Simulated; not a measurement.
**The gap of GeH6CBr3N (CH3NH3GeBr3): a ladder of methods and an error budget**

Wanted: the gap of GeH6CBr3N (CH3NH3GeBr3) by functionals, hybrids and G0W0, carried to the basis limit, with what remains uncertain.

Main program and level: unnamed code; density functionals, hybrids, G0W0, plane waves, PAW.

The structure was built from a prototype and need not be the compound's stable phase.

## Step 1: Starting point

The cell holds 12 atoms: 1 C, 1 N, 6 H, 1 Ge and 3 Br. Its edges and angles: a = 5.722 Å, b = 5.722 Å, c = 5.722 Å, α = 90.0°, β = 90.0°, γ = 90.0°. It derives from Br3C1Ge1H6N1.

The start is a generated structure, not a measured one.

## Step 2: Relaxing the structure

Gaps follow bond lengths, so the structure is brought to rest first.

This step: DFT, PBEsol-D3(BJ), plane waves, PAW; PAW set soft_1.

input.yaml reads:

```yaml
crystal:
  lattice:
    - [5.72245, 0.0, 0.0]
    - [0.0, 5.72245, 0.0]
    - [0.0, 0.0, 5.72245]
  atoms:
    - { symbol: C, position: [0.8702836114, 0.9896226889, 0.9961085083] }
    - { symbol: "N", position: [0.1297163886, 0.0103773111, 0.0038914917] }
    - { symbol: H, position: [0.8224580865, 0.8063235575, 0.9744463026] }
    - { symbol: H, position: [0.1989715311, 0.9476008792, 0.8505099419] }
    - { symbol: H, position: [0.8034233666, 0.0912043313, 0.8492549038] }
    - { symbol: H, position: [0.1749250052, 0.1830123468, 0.0242968927] }
    - { symbol: H, position: [0.7969241466, 0.0562965592, 0.1589829616] }
    - { symbol: H, position: [0.1928509065, 0.9147265695, 0.1421955886] }
    - { symbol: Ge, position: [0.5, 0.5, 0.5] }
    - { symbol: Br, position: [0.5, 0.5, 0.0] }
    - { symbol: Br, position: [0.5, 0.0, 0.5] }
    - { symbol: Br, position: [0.0, 0.5, 0.5] }
kpoints:
  mp_grid: { grid: [4, 4, 4] }
hamiltonian:
  xc: pbesol
  dispersion: d3bj
  pseudopotentials: { kind: paw, paw: { folder: soft_1 }, xc_functional: pbe }
scf:
  occupations: { method: fermi_dirac, width: 0.02 }
relax:
  f_tol: 0.02
  max_steps: 100
  cell: {}
```

Run with:

```console
$ dft run input.yaml --threads 2 --pin off --max-ram 92160MiB --backend cuda --events-out ev --progress --plain --runs-dir out --devices 1 --max-vram 13GiB
```

Numbers of over 12 decimals in the logs are rounded to 6 here.

The program printed:

```text
GPUs: using 1 of 1 available (devices: 1).
Engine: dft, x86_64-unknown-linux-gnu
Pseudopotentials: kind: paw
Pseudopotential: C, paw, valence charge 4, recommended cutoff 420 eV (normal), soft_1/C.paw
Pseudopotential: N, paw, valence charge 5, recommended cutoff 420 eV (normal), soft_1/N.paw
Pseudopotential: H, paw, valence charge 1, recommended cutoff 420 eV (normal), soft_1/H.paw
Pseudopotential: Ge, paw, valence charge 14, recommended cutoff 420 eV (normal), soft_1/Ge.paw
Pseudopotential: Br, paw, valence charge 7, recommended cutoff 420 eV (normal), soft_1/Br.paw
Functional definition: PBEsol
  exchange = pbesol_x
  correlation = pbesol_c
device memory: the entry about to start is reckoned to put 1.8 GiB on a device that reports 63.3 GiB free (of which the cap on the GPU budget leaves the run 13.0 GiB)
GPU FFT provider: cuFFT
GPU libraries: cuBLAS 13.8.2, cuFFT 12.4.0, cuSOLVER 12.3.4
Crystal: 12 atoms, lattice volume = 187.390 Å³
Basis set: ecut = 420 eV, 3743 PW (Γ), exchange–correlation on 80×80×80 points (8 copies of the dense FFT grid, shifted against one another)
Bands: 37, of which v1, the nominal top of the filled ones, is band 25 counted from 1 (24 counted from 0)
Symmetry: 1 space group operations
Space group: P1 (ITA 1), of the structure as read, at distance tolerance 5.7e-5 Å
k-points: 36 of 64 (time reversal used)
Non-local potential: C, projectors of the file, l = 0: 2, l = 1: 2, l = 2: 1
Non-local potential: N, projectors of the file, l = 0: 2, l = 1: 2, l = 2: 1
Non-local potential: H, projectors of the file, l = 0: 2, l = 1: 1
Non-local potential: Ge, projectors of the file, l = 0: 2, l = 1: 2, l = 2: 3, l = 3: 1
Non-local potential: Br, projectors of the file, l = 0: 2, l = 1: 2, l = 2: 2
PAW form: soft (Blöchl's): semilocal exchange-correlation on the pseudo side does not see the compensation charge
PAW frozen core: C, regenerated for the run's functional, and the local potential with it (the file was generated under x = pbe(κ = 0.804, μ = 0.219515), c = pbe(β = 0.066725))
PAW frozen core: N, regenerated for the run's functional, and the local potential with it (the file was generated under x = pbe(κ = 0.804, μ = 0.219515), c = pbe(β = 0.066725))
PAW frozen core: Ge, regenerated for the run's functional, and the local potential with it (the file was generated under x = pbe(κ = 0.804, μ = 0.219515), c = pbe(β = 0.066725))
PAW frozen core: Br, regenerated for the run's functional, and the local potential with it (the file was generated under x = pbe(κ = 0.804, μ = 0.219515), c = pbe(β = 0.066725))
PAW one-centre angular grid: C, 110 points (default); XC on 64 Gauss nodes
PAW one-centre angular grid: N, 110 points (default); XC on 64 Gauss nodes
[...]
E_band       = -370.906146
  E_kinetic    = 785.112522
  E_local      = -3987.406210  (includes V_loc(G=0)·N_el)
  E_nonlocal   = 431.586654
  E_hartree    = 1659.221292
  E_xc         = -812.666471
  E_vxc        = -591.167900  (∫ρ·V_xc dr)
  E_paw        = -8995.325552  (= ΣΔE_a)
  E_vpaw       = -327.468572  (= ΣTr[D̂ρ^β])
  E_aug_tail   = -0.005165  (compensation charges beyond the density's cutoff)
  E_ewald      = -2269.143500
  E_disp       = -1.093982  (pairwise vdW)
  E_core_change = 1.243950  (= ΣΔE_core)
  E_smearing   = -0.000000  (= −TS)
  E_closure    = 0.000000  (closes the sum)
  Σ components = -13188.476462   (vs F -13188.476462, Δ=0.00e0)
--- Forces (eV/Å), atoms counted from 1 ---
  atom   1  C     -0.00063669     0.00766216    -0.00520294
  atom   2  N     -0.00523180    -0.00812823     0.01751016
  atom   3  H     -0.00060658     0.00194217     0.00018411
  atom   4  H      0.00763875    -0.00012658    -0.01105928
  atom   5  H      0.00446493    -0.00014003     0.00600970
  atom   6  H      0.00125812    -0.00346741    -0.00125258
  atom   7  H     -0.00247269    -0.00059448     0.00268036
  atom   8  H     -0.00711517     0.00089556    -0.00574944
  atom   9  Ge    -0.00042382     0.00155639     0.00157158
  atom  10  Br    -0.00062564     0.00039805    -0.00165856
  atom  11  Br     0.00792152    -0.00576371    -0.00263188
  atom  12  Br    -0.00416979     0.00576520    -0.00039755
  max |Σ_I F_I| component: 3.68e-6 eV/Å
--- Stress (GPa, compression-positive) ---
        0.017463       0.010742      -0.021471
        0.010742      -0.006423      -0.011994
       -0.021471      -0.011994       0.010785
  P = ⅓ Tr σ = 0.0073 GPa (0.073 kbar)
--- Band table (eV; the first three rows and the last of 36) ---
  k-point 0: bands = [... 21 lower, 1.2097, 1.2449, 1.3468, 1.5879, 6.9263, 7.5647, 8.0838, 8.3083, ... 8 higher]
  k-point 1: bands = [... 21 lower, 1.0378, 1.1322, 1.5311, 1.5601, 7.1484, 7.4657, 7.5456, 8.3805, ... 8 higher]
  k-point 2: bands = [... 21 lower, 1.0456, 1.3568, 1.5014, 2.0258, 5.5443, 7.4194, 8.4559, 8.5423, ... 8 higher]
  k-point 35: bands = [... 21 lower, 1.5013, 1.7605, 1.7802, 3.6015, 4.6350, 4.7779, 5.0362, 8.1379, ... 8 higher]
--- Relaxed structure (30 steps of the walk, 25 accepted, 2 SCFs on fresh bases) ---
  F+E_penalty+E_count = -13188.47646169 eV   max|allowed force component| = 1.751e-2 eV/Å   (the final SCF, on the basis selected at the relaxed cell)
  cell:  # Å, volume = 172.9935 Å³
    - [5.546797, 0.370269, 0.00492536]
    - [0.370269, 5.645036, -0.046830]
    - [0.00492536, -0.046830, 5.549550]
  atoms:
    - { symbol: C, position: [0.929027, 0.911577, 1.002304] }
    - { symbol: N, position: [0.082932, 0.105128, -0.00214965] }
    - { symbol: H, position: [1.047201, 0.740127, 1.000724] }
    - { symbol: H, position: [0.192229, 1.092589, 0.843918] }
    - { symbol: H, position: [0.811932, -0.076067, 0.842588] }
    - { symbol: H, position: [-0.023887, 0.270153, -0.00146119] }
    - { symbol: H, position: [0.817774, -0.069462, 0.166782] }
    - { symbol: H, position: [0.196083, 1.099291, 0.148172] }
    - { symbol: Ge, position: [0.512258, 0.510999, 0.479648] }
    - { symbol: Br, position: [0.519030, 0.474576, 0.018860] }
    - { symbol: Br, position: [0.438214, -0.028931, 0.496531] }
    - { symbol: Br, position: [-0.033241, 0.469184, 0.503771] }
[key lines of the parts left out:]
SCF converged after 5 iterations
Free energy (F): -13188.476462 eV
Fermi energy:    4.118268 eV
```

The job ended after 100 s (1 × NVIDIA H100 80GB HBM3 (shared by 6 runs) with 2 threads of AMD EPYC 7R13 (Zen 3), shared host; peak memory 0.99 GiB; 2.5 min of CPU time).

The steps of the relaxation (22 of 32):

| step | energy less that of the first step (eV) | largest force component (eV/Å) | pressure (GPa) | volume (Å³) |
| --- | --- | --- | --- | --- |
| 1 | 0.0000 | 1.2401 | -1.77 | 187.39 |
| 2 | -0.2505 | 1.1171 | -0.07 | 172.89 |
| 4 | -0.2870 | 0.1099 | 0.10 | 170.27 |
| 5 | -0.3010 | 0.4070 | -0.12 | 171.32 |
| 7 | -0.3533 | 0.2806 | 0.19 | 173.18 |
| 8 | -0.3974 | 0.1089 | 0.25 | 176.07 |
| 10 | -0.4223 | 0.0981 | -0.07 | 178.11 |
| 11 | -0.4213 | 0.3441 | -0.86 | 178.60 |
| 13 | -0.4398 | 0.0734 | -0.13 | 177.21 |
| 14 | -0.4409 | 0.2826 | -0.52 | 176.13 |
| 16 | -0.4534 | 0.1624 | 0.00 | 175.30 |
| 17 | -0.4554 | 0.0128 | -0.01 | 175.34 |
| 19 | -0.4586 | 0.0672 | -0.07 | 174.81 |
| 20 | -0.4600 | 0.0517 | -0.06 | 174.59 |
| 22 | -0.4619 | 0.0757 | 0.09 | 174.04 |
| 23 | -0.4644 | 0.0730 | -0.13 | 173.52 |
| 25 | -0.4676 | 0.0644 | -0.09 | 173.56 |
| 26 | -0.4682 | 0.0987 | -0.18 | 173.50 |
| 28 | -0.4696 | 0.0143 | 0.00 | 173.24 |
| 29 | -0.4696 | 0.0088 | -0.01 | 173.39 |
| 31 | -0.4660 | 0.0175 | 0.01 | 172.99 |
| 32* | -0.4657 | 0.0175 | 0.01 | 172.99 |

Relaxation steps marked * repeat the geometry before them on a plane-wave basis chosen anew for their cell, so energy and pressure can jump there. Other such steps can lie between the rows shown. Relaxation steps 6, 11, 16, 21, 27 were tried and not accepted.

| cell as run | before | after | change |
| --- | --- | --- | --- |
| a (Å) | 5.722 | 5.559 | -2.9 % |
| b (Å) | 5.722 | 5.657 | -1.1 % |
| c (Å) | 5.722 | 5.550 | -3.0 % |
| α (°) | 90.00 | 90.95 | +1.1 % |
| β (°) | 90.00 | 89.93 | -0.1 % |
| γ (°) | 90.00 | 82.43 | -8.4 % |
| volume (Å³/atom) | 15.62 | 14.42 | -7.7 % |

The atoms that moved most (Å, as changes of fractional coordinates times the final cell):

| atom | dx | dy | dz | length |
| --- | --- | --- | --- | --- |
| H3 | 1.222 | -0.292 | 0.150 | 1.265 |
| H6 | -1.071 | 0.420 | -0.148 | 1.159 |
| H8 | 0.086 | 1.043 | 0.025 | 1.047 |
| H5 | -0.015 | -0.941 | -0.029 | 0.941 |
| H4 | 0.016 | 0.816 | -0.043 | 0.818 |
| H7 | 0.069 | -0.703 | 0.049 | 0.708 |
| N2 | -0.224 | 0.518 | -0.038 | 0.566 |
| C1 | 0.297 | -0.419 | 0.038 | 0.515 |

## Step 3: PBEsol bands

Levels along a band path, at the cheap level, show where the edges lie and whether the meshes to come will hold them.

This step: DFT, PBEsol, plane waves, PAW; PAW set soft_1.

input.yaml reads:

```yaml
crystal:
  lattice:
    - [5.5467969221, 0.3702694348, 0.0049253558]
    - [0.3702694348, 5.6450359083, -0.046829508]
    - [0.0049253558, -0.046829508, 5.5495500431]
  atoms:
    - { symbol: C, position: [0.9290273899, 0.9115766737, 1.002304231] }
    - { symbol: "N", position: [0.082932378, 0.1051282868, -0.0021496463] }
    - { symbol: H, position: [1.0472006063, 0.7401270702, 1.0007242073] }
    - { symbol: H, position: [0.192228908, 1.0925891574, 0.8439182886] }
    - { symbol: H, position: [0.81193204, -0.0760669468, 0.842588036] }
    - { symbol: H, position: [-0.0238869375, 0.2701527467, -0.0014611858] }
    - { symbol: H, position: [0.8177735738, -0.0694615116, 0.1667816348] }
    - { symbol: H, position: [0.1960831932, 1.0992905295, 0.1481715727] }
    - { symbol: Ge, position: [0.5122581063, 0.510998608, 0.479648026] }
    - { symbol: Br, position: [0.5190301639, 0.4745762345, 0.018859772] }
    - { symbol: Br, position: [0.4382141512, -0.0289307855, 0.4965308816] }
    - { symbol: Br, position: [-0.0332405306, 0.4691841807, 0.5037707734] }
kpoints:
  mp_grid: { grid: [4, 4, 4] }
  band_path:
    path:
      - [[0.0, 0.0, 0.0], [0.5, 0.0, 0.0], [0.5, 0.5, 0.0], [0.0, 0.0, 0.0], [0.5, 0.5, 0.5], [0.5, 0.0, 0.0]]
      - [[0.5, 0.5, 0.0], [0.5, 0.5, 0.5]]
    npoints: 10
hamiltonian:
  xc: pbesol
  pseudopotentials: { kind: paw, paw: { folder: soft_1 }, xc_functional: pbe }
scf:
  occupations: { method: fermi_dirac, width: 0.02 }
  n_extra_bands: 8
output:
  eigenvalues: true
  forces: true
  stress: true
  write_density: true
  write_potential: true
  elf: true
  volumetric_format: npy
```

The program printed:

```text
[...]
GPUs: using 1 of 1 available (devices: 1).
[...]
GPU FFT provider: cuFFT
GPU libraries: cuBLAS 13.8.2, cuFFT 12.4.0, cuSOLVER 12.3.4
Crystal: 12 atoms, lattice volume = 172.993 Å³
Basis set: ecut = 420 eV, 3385 PW (Γ), exchange–correlation on 80×80×80 points (8 copies of the dense FFT grid, shifted against one another)
Bands: 33, of which v1, the nominal top of the filled ones, is band 25 counted from 1 (24 counted from 0)
Symmetry: 1 space group operations
[...]
k-points: 36 of 64 (time reversal used)
[...]
GPU buffer pool allocated for 64000 grid points (all kernels)
[...]
SCF iter   1: F=—  HF=-13190.470731 eV  |F-HF|=—  |Δ(HF+E_count)|=         —  Δρ=7.24e-2  dr2=9.26e0  ethr=3.10e-3  ⟨swp⟩=6.7  Hψ=5516  notcnv=0
[...]
SCF iter  10: F=-13187.382480 eV  HF=-13187.382480 eV  |F-HF|=1.19e-8  |Δ(HF+E_count)|=   1.85e-7  Δρ=2.17e-6  dr2=1.14e-8  ethr=2.00e-10  ⟨swp⟩=19.8  Hψ=11174  notcnv=0
SCF 1 converged in 10 iterations: F = -13187.382480 eV  dr2 = 1.14e-8
[...]
NSCF: frozen V_eff on 62 k-points
SCF converged after 10 iterations
Free energy (F): -13187.382480 eV
[...]
Internal energy: -13187.382480 eV  (E = F + TS)
E sigma→0 (E₀):  -13187.382480 eV
Fermi energy:    4.118271 eV
[...]
--- Forces (eV/Å), atoms counted from 1 ---
  atom   1  C     -0.00181668     0.00598595    -0.00479619
  atom   2  N     -0.00356475    -0.00496311     0.01781908
  atom   3  H     -0.00011392     0.00173036     0.00029736
  atom   4  H      0.00837337     0.00022360    -0.01205286
  atom   5  H      0.00413753    -0.00039198     0.00547858
  atom   6  H      0.00081625    -0.00297194    -0.00103578
  atom   7  H     -0.00305266    -0.00068261     0.00326734
  atom   8  H     -0.00628823     0.00136740    -0.00469181
  atom   9  Ge    -0.00716569    -0.00440083     0.00685453
  atom  10  Br     0.00045979     0.00172525    -0.00453510
  atom  11  Br     0.00920930    -0.00419761    -0.00428929
  atom  12  Br    -0.00100863     0.00658176    -0.00231493
  max |Σ_I F_I| component: 1.43e-5 eV/Å
--- Stress (GPa, compression-positive) ---
        1.045258       0.006302      -0.019528
        0.006302       1.015874      -0.010980
       -0.019528      -0.010980       1.027915
  P = ⅓ Tr σ = 1.0297 GPa (10.297 kbar)
--- Band table (eV; the first three rows and the last of 36) ---
  k-point 0: bands = [... 21 lower, 1.2096, 1.2449, 1.3468, 1.5879, 6.9263, 7.5647, 8.0837, 8.3083, ... 4 higher]
  k-point 1: bands = [... 21 lower, 1.0378, 1.1322, 1.5311, 1.5601, 7.1484, 7.4657, 7.5456, 8.3805, ... 4 higher]
  k-point 2: bands = [... 21 lower, 1.0456, 1.3568, 1.5014, 2.0258, 5.5443, 7.4194, 8.4558, 8.5423, ... 4 higher]
  k-point 35: bands = [... 21 lower, 1.5013, 1.7605, 1.7802, 3.6015, 4.6350, 4.7779, 5.0362, 8.1379, ... 4 higher]
```

Elapsed: 11 s, on 1 × NVIDIA H100 80GB HBM3 (shared by 6 runs) with 2 threads; peak memory 1 GiB; 7.7 s of CPU time.

Reading the cycles: dr2 is the Hartree energy of the density residual (eV), the measure of convergence; HF is the Harris–Foulkes estimate of the energy, which meets the free energy F at convergence.

This step gave:

```yaml
pressure: 1.030 GPa
filled_bands: 25
gap: 1.033 eV
valence_top_at: R
conduction_bottom_at: R
least_direct_gap: 1.033 eV
```

The gap is direct, at (0.500, 0.500, 0.500).

Electronic bands along the path, in eV, zero at the top of the highest nominally filled band:

| point | band 22 | band 23 | band 24 | band 25 | band 26 | band 27 | band 28 | band 29 |
| --- | --- | --- | --- | --- | --- | --- | --- | --- |
| Γ | -2.39 | -2.36 | -2.25 | -2.01 | 3.32 | 3.96 | 4.48 | 4.71 |
| halfway | -2.45 | -2.40 | -2.29 | -2.07 | 3.64 | 3.86 | 4.24 | 4.72 |
| X | -2.63 | -2.41 | -2.33 | -1.42 | 2.12 | 4.21 | 4.43 | 4.79 |
| halfway | -2.51 | -2.41 | -2.11 | -1.23 | 1.88 | 3.19 | 4.48 | 4.67 |
| M | -2.57 | -2.50 | -1.75 | -0.81 | 1.55 | 1.87 | 4.60 | 4.65 |
| halfway | -2.46 | -2.38 | -1.98 | -1.88 | 3.05 | 3.51 | 3.78 | 4.60 |
| Γ | -2.39 | -2.36 | -2.25 | -2.01 | 3.32 | 3.96 | 4.48 | 4.71 |
| halfway | -2.45 | -2.27 | -1.95 | -1.76 | 2.83 | 3.33 | 3.40 | 4.28 |
| R | -2.10 | -1.84 | -1.82 | 0.00 | 1.03 | 1.18 | 1.43 | 4.54 |
| halfway | -2.36 | -2.18 | -2.09 | -1.07 | 1.69 | 2.93 | 3.32 | 4.80 |
| X | -2.63 | -2.41 | -2.33 | -1.42 | 2.12 | 4.21 | 4.43 | 4.79 |
| jump to M | -2.57 | -2.50 | -1.75 | -0.81 | 1.55 | 1.87 | 4.60 | 4.65 |
| halfway | -2.29 | -2.11 | -1.79 | -0.63 | 1.31 | 1.64 | 3.11 | 4.66 |
| R | -2.10 | -1.84 | -1.82 | 0.00 | 1.03 | 1.18 | 1.43 | 4.54 |

Electrostatic potential energy in the ab plane at fractional z = 0.001, with atoms of C and N and H and Br within 0.2 Å of it. With pseudopotentials it is smooth inside the atoms' cores, unlike the true potential.

Values in eV, 15 rows by 15 columns, each cell a mean:
```
-28  -5   1   4   6   7   7   8   8   8   7   4 -16 -48 -54
-33  -3   4   6   7   7   8   8   8   8   7   4 -13 -47 -55
-22  -6   4   7   7   8   8   8   8   8   8   6   0 -17 -28
-29 -25   1   6   7   8   8   7   8   8   8   7   6   3  -3
-11 -12   2   7   7   6   4   3   4   6   7   8   7   7   4
  5   4   6   7   7   3  -8 -20 -16  -3   5   7   8   8   7
  7   7   7   7   6  -4 -33 -51 -49 -27  -2   6   8   8   7
  7   7   7   7   5  -7 -42 -56 -56 -44 -10   5   7   7   7
  5   6   7   7   6  -2 -29 -52 -54 -40  -9   4   6   5   4
 -4   4   6   7   7   4  -6 -24 -30 -17   0   5   5   2  -8
-25  -1   4   6   7   7   5   2   0   2   5   6   5  -3 -31
-30 -20  -7   3   6   7   7   7   7   7   7   7   6   1 -18
-40 -50 -33  -5   4   6   7   8   8   8   8   7   6   3  -8
-41 -55 -42 -10   4   6   7   8   8   8   8   6   4   1  -8
-22 -32 -23  -3   4   6   7   8   8   8   7   5  -3 -19 -22
```
Columns run along a (5.6 Å; values clipped at the 3rd and 97th percentile), rows up along b (5.7 Å). Atoms in or near the plane, at fractional coordinates: C at (0.93, 0.91), N at (0.08, 0.11), H at (0.05, 0.74), H at (0.98, 0.27), Br at (0.52, 0.47).

ELF in the ab plane at fractional z = 0.001, with atoms of C and N and H and Br within 0.2 Å of it. It is the smooth field of the valence electrons, not physical close to the nuclei.

Values in units of 1e-1, 15 rows by 15 columns, each cell a mean:
```
 6.4  6.2  4.0  2.5  1.1  0.2  0.0  0.0  0.1  0.5  2.8  5.9  6.8  3.0  1.5
 6.3  5.8  2.3  0.5  0.2  0.1  0.1  0.1  0.1  0.3  1.8  4.8  6.0  2.6  1.7
 9.6  9.3  6.3  1.2  0.1  0.4  1.2  1.5  0.9  0.2  0.5  2.1  4.0  4.9  7.8
10.0  9.9  8.4  2.0  0.6  2.8  5.3  5.9  5.0  2.4  0.5  0.4  1.6  4.9  9.1
 9.9  9.8  6.6  1.1  2.2  6.3  8.0  8.3  8.1  7.0  3.7  0.7  0.4  2.6  8.3
 7.0  6.4  2.2  1.1  4.8  8.1  8.9  8.8  8.9  8.7  7.4  3.7  0.6  0.5  3.3
 0.9  0.9  0.5  2.3  6.8  8.7  8.3  4.9  5.5  8.5  8.6  6.6  2.2  0.2  0.3
 0.1  0.1  0.4  3.3  7.5  8.8  7.4  0.9  0.8  6.8  8.8  7.5  3.3  0.5  0.2
 2.2  0.6  0.2  2.2  6.7  8.7  8.5  4.2  3.1  7.5  8.9  7.3  2.6  0.8  2.1
 8.4  4.3  0.8  0.6  3.7  7.7  8.9  8.7  8.4  8.9  8.6  5.9  1.5  3.2  8.2
 9.8  7.7  3.1  0.7  0.8  4.1  7.6  8.5  8.6  8.4  7.2  3.3  1.0  6.2  9.9
 9.6  7.9  5.6  3.0  0.8  0.7  3.4  6.2  6.7  5.8  3.4  0.9  0.7  5.5  9.4
 6.8  3.4  5.6  6.0  2.7  0.4  0.4  1.7  2.1  1.2  0.4  0.3  0.5  2.9  7.3
 6.0  1.5  5.1  7.0  4.2  0.9  0.1  0.1  0.2  0.2  0.6  1.6  2.3  3.4  6.9
 9.0  7.0  6.4  6.0  3.4  0.8  0.1  0.0  0.1  0.4  2.0  4.7  5.8  4.9  7.0
```
Columns run along a (5.6 Å), rows up along b (5.7 Å). Atoms in or near the plane, at fractional coordinates: C at (0.93, 0.91), N at (0.08, 0.11), H at (0.05, 0.74), H at (0.98, 0.27), Br at (0.52, 0.47).

(Continued in part 2 of 3.)

[Paths, hosts, dates, memory and timing lines, banners, echoed tables and standing remarks are left out of the program output.]

[Logs are printed without paths, hosts, clocks, repeated set-up lines and the standing remarks that a program may print on its own settings, such as how far it seeks lower states.]

[Runs of the session that timed out or met a known fault of the program may be left out.]

[Cells called generated may have been cut or substituted from an entry of the Crystallography Open Database or the Materials Project.]

[Hosts, paths, dates, database ids (printed as entryN), source tags and the programs' standing remarks are cut or masked in the printed files.]
